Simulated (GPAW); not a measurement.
Computed results, one entry a study.

Core-hole calculation of the Si K edge in diamond-type (Si)₁₋ₓ(Ge)ₓ at x = 0.75. The cell holds 16 atoms: 4 Si and 12 Ge. Cell: a = 7.921 Å, b = 7.921 Å, c = 7.921 Å, α = 60.0°, β = 60.0°, γ = 60.0°. 16-atom diamond-type cell, 12 of 16 Si sites taken by Ge at random, lattice constants typed for the ends and interpolated (Vegard), atoms relaxed. The calculation used X-ray absorption from dipole matrix elements to empty bands, plane-wave PAW LDA (and 2 further levels or steps) in GPAW 26.7.0, with absorber element Si, edge K, core hole XCH, cutoff 400 eV, 3×3×3 k-mesh, smearing width 0.1 eV, charge keyword -1 e, hole distance 7.921 Å, k mesh spectrum 4×4×4, empty bands 180, core width tabulated 0.48 eV in one of its runs. The absorber and edge are Si K, atom 1 of the ground-state input (counted from 1), the surroundings are 1 Si at 2.37 Å and 3 Ge at 2.41 Å (tetrahedral) and the highest intensity below 16 eV is 3.3 eV above the zero, height 2.07. The photon energy of the zero, with the added terms is 1828.8 eV (raw 1843.7 eV; LDA puts this hole about 8 eV below PBE, itself good to a few eV). It took 6 runs, 10 min in all on 4 MPI ranks of Intel Xeon Platinum 8488C (Sapphire Rapids), shared host (the runs of this entry). The Si K edge of atom 1, with 1 Si at 2.37 Å and 3 Ge at 2.41 Å (tetrahedral), has its highest intensity of the first 16 eV at 3.3 eV above the zero, near 1832 eV in photon energy (LDA puts this hole about 8 eV below PBE, itself good to a few eV), 2.1 times the mean level of the first 20 eV (Gaussian full width 0.9 eV up to 4 eV, rising linearly to 3.5 eV at 25 eV). The cell shows no gap over 0.35 eV; the host's own band filling, the defect's levels or the functional may be the cause. The mesh is coarse (0.24 Å⁻¹ between points), so small maxima may be mesh ripples.

[Hosts, paths, dates, database ids (printed as entryN), source tags and the programs' standing remarks are cut or masked in the printed files.]

[Lists of maxima count a maximum above −3 eV only where it reaches 4 % of the highest in the window and stands out from its surroundings by 2 % of it (1.5 % where it reaches 55 %); shoulders and weaker maxima are passed over, and of the rest the first, up to two pre-edge ones and the few strongest are named.]
